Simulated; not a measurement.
# Simulated STM of Rh(100)-(2x1)-Pb surface alloy

What would an STM show on Rh(100)-(2x1)-Pb surface alloy at several biases?

Method: plane-wave DFT, PBE, built-in PAW, in the first sound run; inputs show where later runs differ.

## 1. Set-up

The cell holds 8 atoms: 7 Rh and 1 Pb. Cell: a = 5.374 Å, b = 2.687 Å, c = 23.064 Å, α = 90.0°, β = 90.0°, γ = 90.0°. Vacuum lies along c.

## 2. Relaxation

The structure is relaxed first, because levels and dipoles at a surface follow the positions of the outer atoms.

input.yaml reads:

```yaml
crystal:
  lattice:
    - [5.374011537, 0.0, 0.0]
    - [0.0, 2.6870057685, 0.0]
    - [0.0, 0.0, 23.064]
  atoms:
    - { symbol: Rh, position: [0.25, 0.5, 0.3685397156] }
    - { symbol: Rh, position: [0.75, 0.5, 0.3685397156] }
    - { symbol: Rh, position: [0.0, 0.0, 0.4509191814] }
    - { symbol: Rh, position: [0.5, 0.0, 0.4509191814] }
    - { symbol: Rh, position: [0.25, 0.5, 0.5332986472] }
    - { symbol: Rh, position: [0.75, 0.5, 0.5332986472] }
    - { symbol: Rh, position: [0.0, 0.0, 0.6156781131] }
    - { symbol: Pb, position: [0.5, 0.0, 0.6314602844] }
kpoints:
  mp_grid: { grid: [5, 10, 1] }
hamiltonian:
  xc: pbe
scf:
  occupations: { method: fermi_dirac, width: 0.1 }
  convergence: { dr2_threshold: 1.0e-08 }
efield:
  axis: 3
  dipole_correction: true
  ramp_position: 0.97
  ramp_width: 0.06
relax:
  f_tol: 0.015
  max_steps: 90
  constraints: [{ sites: [0, 1, 2, 3] }]
output:
  write_potential: true
  write_density: true
  volumetric_format: npy
```

Started as:

```
> dft run input.yaml --threads 2 --pin off --max-ram 3072MiB --backend cpu --events-out ev --progress --plain --runs-dir out
```

Numbers of over 12 decimals in the logs are rounded to 6 here.

The log of the run:

```text
Engine: dft, x86_64-unknown-linux-gnu
Pseudopotentials: kind: paw
Pseudopotential: Rh, paw, valence charge 17, recommended cutoff 420 eV (normal), Rh.paw
Pseudopotential: Pb, paw, valence charge 14, recommended cutoff 420 eV (normal), Pb.paw
Functional definition: PBE
  parameter kappa = 0.804
  parameter beta = 0.066725
  exchange = pbe_x(kappa = kappa, mu = beta*pi^2/3)
  correlation = pbe_c(beta = beta)
Crystal: 8 atoms, lattice volume = 333.044 Å³
Basis set: ecut = 420 eV, 6525 PW (Γ), exchange–correlation on 72×36×320 points (8 copies of the dense FFT grid, shifted against one another)
Bands: 80, of which v1, the nominal top of the filled ones, is band 67 counted from 1 (66 counted from 0)
Symmetry: 4 space group operations
Space group: Pmm2 (ITA 25), of the structure as read, at distance tolerance 6.9e-5 Å
k-points: 18 of 50
Non-local potential: Rh, projectors of the file, l = 0: 3, l = 1: 2, l = 2: 2, l = 3: 1
Non-local potential: Pb, projectors of the file, l = 0: 2, l = 1: 2, l = 2: 2, l = 3: 2
PAW form: soft (Blöchl's): semilocal exchange-correlation on the pseudo side does not see the compensation charge
PAW one-centre angular grid: Rh, 590 points (default); XC on 64 Gauss nodes
PAW one-centre angular grid: Pb, 590 points (default); XC on 64 Gauss nodes
Initial density: superposition of atomic densities (neutral atoms: chi_scale 0, normalization atom), corrected by the library's trained network
Initial wavefunctions: pseudopotential atomic-orbital guess
Functional: x = pbe(κ = 0.804, μ = 0.219515), c = pbe(β = 0.066725)
SCF iter   1: F=—  HF=-56723.159268 eV  |F-HF|=—  |Δ(HF+E_count)|=         —  Δρ=1.04e-2  dr2=3.37e0  ethr=1.77e-3  p=0.099 e·Å  D=5.37e-2 V/Å  ΔV_dip=-1.24 eV  dr2_dipole=1.21e0  V_vac-E_F(+/−)=3.59/4.83 eV  ⟨swp⟩=9.2  Hψ=6846  notcnv=0  defer=15
efield: sawtooth ramp at fractional position 0.9700 (set: `efield.ramp_position`, or a place that a band, a saddle search or an elastic batch's reference lends), width 0.0600; the density the first Hamiltonian is built on has a dipole p = 0.099 e·Å; the dipole correction subtracts the counter field D = 5.37e-2 V/Å, which shifts the + side's vacuum level by -1.24 eV against the − side's; the planar-averaged density in the ramp window peaks in size at 7.3e-6 e/Å³
preconditioner: auto → LDOS  [metal: Δε(μ)=0.005 eV  Ē_g=7.376 eV  σ=0.100 eV  W_gap=0.01  n_scr=50 (ndim 8)  ℏωp=17.9 eV  f_vac=0.589  D(μ)=10.25/eV (n_scr^D=58)  β→1.0]
SCF iter   2: F=—  HF=-56723.085303 eV  |F-HF|=—  |Δ(HF+E_count)|=   7.40e-2  Δρ=3.87e-3  dr2=1.20e-1  ethr=1.77e-3  p=0.054 e·Å  D=2.95e-2 V/Å  ΔV_dip=-0.68 eV  dr2_dipole=3.66e-2  V_vac-E_F(+/−)=4.33/5.01 eV  ⟨swp⟩=2.4  Hψ=1779  notcnv=0  defer=25
SCF iter   3: F=—  HF=-56723.084823 eV  |F-HF|=—  |Δ(HF+E_count)|=   4.80e-4  Δρ=1.18e-3  dr2=1.63e-2  ethr=9.00e-5  p=0.065 e·Å  D=3.55e-2 V/Å  ΔV_dip=-0.82 eV  dr2_dipole=2.94e-3  V_vac-E_F(+/−)=4.17/4.99 eV  ⟨swp⟩=2.0  Hψ=2094  notcnv=0  defer=25
SCF iter   4: F=—  HF=-56723.083861 eV  |F-HF|=—  |Δ(HF+E_count)|=   9.62e-4  Δρ=3.39e-4  dr2=9.74e-4  ethr=1.23e-5  p=0.065 e·Å  D=3.53e-2 V/Å  ΔV_dip=-0.81 eV  dr2_dipole=2.26e-4  V_vac-E_F(+/−)=4.20/5.01 eV  ⟨swp⟩=2.0  Hψ=2031  notcnv=0  defer=25
SCF iter   5: F=—  HF=-56723.083919 eV  |F-HF|=—  |Δ(HF+E_count)|=   5.75e-5  Δρ=1.07e-4  dr2=6.73e-5  ethr=7.32e-7  p=0.065 e·Å  D=3.51e-2 V/Å  ΔV_dip=-0.81 eV  dr2_dipole=4.86e-8  V_vac-E_F(+/−)=4.21/5.02 eV  ⟨swp⟩=2.9  Hψ=2296  notcnv=0  defer=25
SCF iter   6: F=—  HF=-56723.083593 eV  |F-HF|=—  |Δ(HF+E_count)|=   3.25e-4  Δρ=3.87e-5  dr2=8.60e-6  ethr=5.06e-8  p=0.065 e·Å  D=3.53e-2 V/Å  ΔV_dip=-0.81 eV  dr2_dipole=3.29e-7  V_vac-E_F(+/−)=4.21/5.02 eV  ⟨swp⟩=2.4  Hψ=2315  notcnv=0  defer=25
SCF iter   7: F=—  HF=-56723.083851 eV  |F-HF|=—  |Δ(HF+E_count)|=   2.57e-4  Δρ=1.56e-5  dr2=1.17e-6  ethr=6.46e-9  p=0.065 e·Å  D=3.53e-2 V/Å  ΔV_dip=-0.82 eV  dr2_dipole=4.14e-12  V_vac-E_F(+/−)=4.21/5.02 eV  ⟨swp⟩=2.5  Hψ=2417  notcnv=0  defer=23
SCF iter   8: F=—  HF=-56723.083852 eV  |F-HF|=—  |Δ(HF+E_count)|=   1.26e-6  Δρ=5.79e-6  dr2=1.68e-7  ethr=8.80e-10  p=0.065 e·Å  D=3.54e-2 V/Å  ΔV_dip=-0.82 eV  dr2_dipole=1.81e-9  V_vac-E_F(+/−)=4.21/5.02 eV  ⟨swp⟩=2.1  Hψ=2211  notcnv=0  defer=23
SCF iter   9: F=—  HF=-56723.083853 eV  |F-HF|=—  |Δ(HF+E_count)|=   7.69e-7  Δρ=2.31e-6  dr2=2.14e-8  ethr=1.26e-10  p=0.065 e·Å  D=3.54e-2 V/Å  ΔV_dip=-0.82 eV  dr2_dipole=2.73e-9  V_vac-E_F(+/−)=4.21/5.03 eV  ⟨swp⟩=2.2  Hψ=2184  notcnv=0  defer=23
SCF iter  10: F=-56723.083853 eV  HF=-56723.083853 eV  |F-HF|=3.51e-8  |Δ(HF+E_count)|=   1.95e-7  Δρ=6.80e-7  dr2=2.74e-9  ethr=7.52e-12  p=0.065 e·Å  D=3.54e-2 V/Å  ΔV_dip=-0.82 eV  dr2_dipole=2.68e-11  V_vac-E_F(+/−)=4.21/5.03 eV  ⟨swp⟩=10.2  Hψ=10427  notcnv=0
SCF 1 converged in 10 iterations: F = -56723.083853 eV  dr2 = 2.74e-9
  greatest PAW one-centre occupation: 1.000 electrons in one spin orbital (limit 2), on the Rh atom at site 3 (counted from 0), in its partial waves of l = 0
relax step   1: F+E_penalty+E_count = -56723.08385279 eV  Δ(F+E_penalty+E_count) = +0.000e0 eV  max|allowed force component| = 6.623e-1 eV/Å  Δτ_max = 0.0000 Å  (10 SCF iters, accepted)
Initial density: handed on by an earlier stage of this run
Initial wavefunctions: those handed on with the density
iter 1 solved again at ethr=1.59e-4 eV; its pass at ethr=3.10e-3 eV (dr2=2.11e-1 eV) is discarded
SCF iter   1: F=—  HF=-56723.146408 eV  |F-HF|=—  |Δ(HF+E_count)|=         —  Δρ=4.30e-3  dr2=2.01e-1  ethr=1.59e-4  p=0.065 e·Å  D=3.54e-2 V/Å  ΔV_dip=-0.82 eV  dr2_dipole=3.23e-2  V_vac-E_F(+/−)=4.19/5.01 eV  ⟨swp⟩=1.4  Hψ=6078  notcnv=0  defer=21
efield: sawtooth ramp at fractional position 0.9700 (set: `efield.ramp_position`, or a place that a band, a saddle search or an elastic batch's reference lends), width 0.0600; the density the first Hamiltonian is built on has a dipole p = 0.065 e·Å; the dipole correction subtracts the counter field D = 3.54e-2 V/Å, which shifts the + side's vacuum level by -0.82 eV against the − side's; the planar-averaged density in the ramp window peaks in size at 1.2e-6 e/Å³
preconditioner: auto → LDOS  [metal: Δε(μ)=0.005 eV  Ē_g=7.327 eV  σ=0.100 eV  W_gap=0.01  n_scr=50 (ndim 8)  ℏωp=17.9 eV  f_vac=0.583  D(μ)=10.46/eV (n_scr^D=58)  β→1.0]
SCF iter   2: F=—  HF=-56723.144879 eV  |F-HF|=—  |Δ(HF+E_count)|=   1.53e-3  Δρ=1.90e-3  dr2=3.06e-2  ethr=1.51e-4  p=0.073 e·Å  D=3.95e-2 V/Å  ΔV_dip=-0.91 eV  dr2_dipole=1.88e-3  V_vac-E_F(+/−)=4.09/5.00 eV  ⟨swp⟩=2.1  Hψ=2281  notcnv=0  defer=21
[...]
SCF iter   4: F=—  HF=-56723.144792 eV  |F-HF|=—  |Δ(HF+E_count)|=   3.47e-5  Δρ=4.26e-5  dr2=8.17e-6  ethr=1.20e-7  p=0.076 e·Å  D=4.14e-2 V/Å  ΔV_dip=-0.96 eV  dr2_dipole=3.76e-7  V_vac-E_F(+/−)=4.06/5.01 eV  ⟨swp⟩=3.0  Hψ=2666  notcnv=0  defer=26
SCF iter   5: F=—  HF=-56723.144697 eV  |F-HF|=—  |Δ(HF+E_count)|=   9.49e-5  Δρ=1.02e-5  dr2=5.56e-7  ethr=6.14e-9  p=0.076 e·Å  D=4.14e-2 V/Å  ΔV_dip=-0.96 eV  dr2_dipole=5.86e-8  V_vac-E_F(+/−)=4.06/5.01 eV  ⟨swp⟩=2.4  Hψ=2305  notcnv=0  defer=26
SCF iter   6: F=—  HF=-56723.144698 eV  |F-HF|=—  |Δ(HF+E_count)|=   9.80e-7  Δρ=4.34e-6  dr2=9.18e-8  ethr=4.18e-10  p=0.076 e·Å  D=4.14e-2 V/Å  ΔV_dip=-0.96 eV  dr2_dipole=6.92e-9  V_vac-E_F(+/−)=4.06/5.01 eV  ⟨swp⟩=2.2  Hψ=2350  notcnv=0  defer=26
SCF iter   7: F=—  HF=-56723.144699 eV  |F-HF|=—  |Δ(HF+E_count)|=   2.78e-7  Δρ=1.79e-6  dr2=1.68e-8  ethr=6.90e-11  p=0.076 e·Å  D=4.14e-2 V/Å  ΔV_dip=-0.96 eV  dr2_dipole=1.14e-10  V_vac-E_F(+/−)=4.06/5.01 eV  ⟨swp⟩=2.2  Hψ=1850  notcnv=0  defer=26
SCF iter   8: F=-56723.144699 eV  HF=-56723.144699 eV  |F-HF|=3.05e-8  |Δ(HF+E_count)|=   8.78e-8  Δρ=6.11e-7  dr2=3.60e-9  ethr=7.52e-12  p=0.076 e·Å  D=4.14e-2 V/Å  ΔV_dip=-0.96 eV  dr2_dipole=3.26e-12  V_vac-E_F(+/−)=4.06/5.01 eV  ⟨swp⟩=9.9  Hψ=9980  notcnv=0
SCF 3 converged in 8 iterations: F = -56723.144699 eV  dr2 = 3.60e-9
relax step   3: F+E_penalty+E_count = -56723.14469886 eV  Δ(F+E_penalty+E_count) = -4.370e-3 eV  max|allowed force component| = 6.587e-2 eV/Å  Δτ_max = 0.0114 Å  (8 SCF iters, accepted)
SCF iter   1: F=—  HF=-56723.145979 eV  |F-HF|=—  |Δ(HF+E_count)|=         —  Δρ=9.61e-4  dr2=4.14e-3  ethr=4.40e-5  p=0.076 e·Å  D=4.14e-2 V/Å  ΔV_dip=-0.96 eV  dr2_dipole=7.48e-4  V_vac-E_F(+/−)=4.05/5.01 eV  ⟨swp⟩=3.0  Hψ=2730  notcnv=0  defer=26
efield: sawtooth ramp at fractional position 0.9700 (set: `efield.ramp_position`, or a place that a band, a saddle search or an elastic batch's reference lends), width 0.0600; the density the first Hamiltonian is built on has a dipole p = 0.076 e·Å; the dipole correction subtracts the counter field D = 4.14e-2 V/Å, which shifts the + side's vacuum level by -0.96 eV against the − side's; the planar-averaged density in the ramp window peaks in size at 1.0e-6 e/Å³
preconditioner: auto → LDOS  [metal: Δε(μ)=0.023 eV  Ē_g=7.325 eV  σ=0.100 eV  W_gap=0.06  n_scr=50 (ndim 8)  ℏωp=17.9 eV  f_vac=0.583  D(μ)=10.64/eV (n_scr^D=66)  β→1.0]
SCF iter   2: F=—  HF=-56723.145763 eV  |F-HF|=—  |Δ(HF+E_count)|=   2.16e-4  Δρ=3.74e-4  dr2=2.77e-4  ethr=3.11e-6  p=0.077 e·Å  D=4.20e-2 V/Å  ΔV_dip=-0.97 eV  dr2_dipole=2.52e-6  V_vac-E_F(+/−)=4.04/5.01 eV  ⟨swp⟩=2.0  Hψ=2198  notcnv=0  defer=26
SCF iter   3: F=—  HF=-56723.145752 eV  |F-HF|=—  |Δ(HF+E_count)|=   1.19e-5  Δρ=1.46e-4  dr2=1.05e-4  ethr=2.08e-7  p=0.078 e·Å  D=4.22e-2 V/Å  ΔV_dip=-0.97 eV  dr2_dipole=5.32e-6  V_vac-E_F(+/−)=4.04/5.01 eV  ⟨swp⟩=2.4  Hψ=2726  notcnv=0  defer=26
SCF iter   4: F=—  HF=-56723.145741 eV  |F-HF|=—  |Δ(HF+E_count)|=   1.07e-5  Δρ=3.69e-5  dr2=4.36e-6  ethr=7.90e-8  p=0.078 e·Å  D=4.21e-2 V/Å  ΔV_dip=-0.97 eV  dr2_dipole=2.34e-7  V_vac-E_F(+/−)=4.04/5.01 eV  ⟨swp⟩=2.4  Hψ=2130  notcnv=0  defer=26
SCF iter   5: F=—  HF=-56723.145634 eV  |F-HF|=—  |Δ(HF+E_count)|=   1.06e-4  Δρ=8.28e-6  dr2=2.30e-7  ethr=3.28e-9  p=0.078 e·Å  D=4.21e-2 V/Å  ΔV_dip=-0.97 eV  dr2_dipole=1.97e-8  V_vac-E_F(+/−)=4.04/5.01 eV  ⟨swp⟩=2.9  Hψ=2798  notcnv=0  defer=26
SCF iter   6: F=—  HF=-56723.145635 eV  |F-HF|=—  |Δ(HF+E_count)|=   5.72e-7  Δρ=3.27e-6  dr2=4.36e-8  ethr=1.73e-10  p=0.078 e·Å  D=4.21e-2 V/Å  ΔV_dip=-0.97 eV  dr2_dipole=1.47e-9  V_vac-E_F(+/−)=4.04/5.01 eV  ⟨swp⟩=2.3  Hψ=2355  notcnv=0  defer=26
SCF iter   7: F=-56723.145635 eV  HF=-56723.145635 eV  |F-HF|=5.02e-8  |Δ(HF+E_count)|=   1.94e-7  Δρ=1.11e-6  dr2=5.36e-9  ethr=7.52e-12  p=0.078 e·Å  D=4.21e-2 V/Å  ΔV_dip=-0.97 eV  dr2_dipole=1.11e-12  V_vac-E_F(+/−)=4.04/5.01 eV  ⟨swp⟩=10.6  Hψ=10605  notcnv=0
SCF 4 converged in 7 iterations: F = -56723.145635 eV  dr2 = 5.36e-9
relax step   4: F+E_penalty+E_count = -56723.14563528 eV  Δ(F+E_penalty+E_count) = -9.364e-4 eV  max|allowed force component| = 2.168e-3 eV/Å  Δτ_max = 0.0146 Å  (7 SCF iters, accepted)
NSCF: frozen V_eff on 18 k-points
the band table was solved once a step of the walk had ended and its energy, with any forces and stress, was formed, with the checks that follow a solve (7478 applications of the Hamiltonian). They found nothing against the state; the energy, forces and stress were not computed again (output.eigenvalues in the input reference)
WARN: The input density's exchange-correlation potential varies sharply where the density is thin. Do not read a vacuum level from v_tot or v_xc, or from such a field of the output density. On a cell that repeats whose density bears no net charge and no dipole along the vacuum's axis use v_es (v_loc + v_h of the components); under efield.dipole_correction with no amplitude use v_es + v_field, which holds any external [...]
SCF converged after 7 iterations
Free energy (F): -56723.145635 eV
Harris-Foulkes:  -56723.145635 eV  (|F-HF|=5.02e-8)
Internal energy: -56722.785555 eV  (E = F + TS)
E sigma→0 (E₀):  -56722.965595 eV
Entropy (-TS):   -0.360081 eV (-45.010 meV/atom)
Fermi energy:    4.586102 eV
Dipole field:    D = 0.042134 V/Å  (p = 0.077548 e·Å, saw-weighted, corrected)
Work function:   Φ+ = 4.0416 eV   Φ− = 5.0134 eV
Levels:          The Fermi level and band energies are counted from a zero that moves with the ramp; work functions are not
--- Per-component energies (eV) ---
  E_band       = -2796.428958
  E_kinetic    = 4303.899936
  E_local      = -201556.649385  (includes V_loc(G=0)·N_el)
  E_nonlocal   = 2841.245309
  E_hartree    = 97966.658099
  E_xc         = -1769.476049
  E_vxc        = -2076.220187  (∫ρ·V_xc dr)
  E_paw        = -35520.610139  (= ΣΔE_a)
  E_vpaw       = -2243.071636  (= ΣTr[D̂ρ^β])
  E_aug_tail   = 0.006005  (compensation charges beyond the density's cutoff)
  E_efield     = 0.001634  (sawtooth field / dipole correction)
  E_vefield    = 1.036950  (∫n·V_field dr)
  E_ewald      = 77012.139036
  E_smearing   = -0.360081  (= −TS)
  E_closure    = 0.000000  (closes the sum)
  Σ components = -56723.145635   (vs F -56723.145635, Δ=0.00e0)
--- Forces (eV/Å), atoms counted from 1 ---
  atom   1  Rh    -0.07408005     0.00000000     0.28442525
  atom   2  Rh     0.07408005     0.00000000     0.28442525
  atom   3  Rh     0.00000000     0.00000000    -0.39121722
  atom   4  Rh     0.00000000     0.00000000    -0.18051830
  atom   5  Rh     0.00216835     0.00000000     0.00150869
  atom   6  Rh    -0.00216835     0.00000000     0.00150869
  atom   7  Rh     0.00000000     0.00000000     0.00190241
  atom   8  Pb     0.00000000     0.00000000    -0.00205416
  max |Σ_I F_I| component: 1.94e-5 eV/Å
--- Band table (eV; the first three rows and the last of 18) ---
  k-point 0: bands = [... 63 lower, 4.0006, 4.4150, 4.4468, 4.7637, 4.8726, 5.0958, 5.1199, 5.2136, ... 9 higher]
  k-point 1: bands = [... 63 lower, 4.1718, 4.2048, 4.3378, 4.3883, 4.5079, 4.9442, 5.0428, 5.0526, ... 9 higher]
  k-point 2: bands = [... 63 lower, 3.9998, 4.0429, 4.1899, 4.3789, 4.6871, 4.8752, 5.1936, 5.3418, ... 9 higher]
  k-point 17: bands = [... 63 lower, 4.5735, 4.6884, 4.7325, 4.8721, 5.1646, 5.1660, 5.3756, 7.6217, ... 9 higher]
--- Relaxed structure (4 steps of the walk, 4 accepted, 0 SCFs on fresh bases) ---
  F+E_penalty+E_count = -56723.14563528 eV   max|allowed force component| = 2.168e-3 eV/Å
  atoms:
    - { symbol: Rh, position: [0.25, 0.5, 0.3685397156] }
    - { symbol: Rh, position: [0.75, 0.5, 0.3685397156] }
    - { symbol: Rh, position: [0.0, 0.0, 0.450919] }
    - { symbol: Rh, position: [0.5, 0.0, 0.450919] }
    - { symbol: Rh, position: [0.252076, 0.5, 0.533603] }
    - { symbol: Rh, position: [0.747924, 0.5, 0.533603] }
    - { symbol: Rh, position: [0.0, 0.0, 0.615616] }
    - { symbol: Pb, position: [0.5, 0.0, 0.640479] }
```

Elapsed: 92 s, on 2 threads of AMD EPYC 7R43, shared host; peak memory 0.84 GiB.

Relaxation path:

```tsv
step	energy less that of the first step (eV)	largest force component (eV/Å)
1	0.0000	0.6623
2	-0.0565	0.1813
3	-0.0608	0.0659
4	-0.0618	0.0022
```

The run keeps the 4 symmetry operations that it works with, so distortions that break them were not tested.

The atoms that moved most (Å):

```tsv
atom	dx	dy	dz	length
Pb8	0.000	0.000	0.208	0.208
Rh5	0.011	0.000	0.007	0.013
Rh6	-0.011	0.000	0.007	0.013
```

Numbers from this step:

| Quantity | Value |
| --- | --- |
| energy at zero smearing | -56722.9656 eV |
| work function, upper face | 4.042 eV |
| work function, lower face | 5.013 eV |
| dipole along the normal | 0.07755 e·Å |
| step between the vacuum levels | -0.9718 eV |

The relaxation took 4 steps and lowered the energy by 0.062 eV; the largest force on the free atoms ends at 0.0022 eV/Å.

The work function of the upper face is 4.04 eV.

(Continued in part 2 of 3.)

[Logs are printed without paths, hosts, clocks, repeated set-up lines and the standing remarks that a program may print on its own settings, such as how far it seeks lower states.]

[Hosts, paths, dates, database ids (printed as entryN), source tags and the programs' standing remarks are cut or masked in the printed files.]
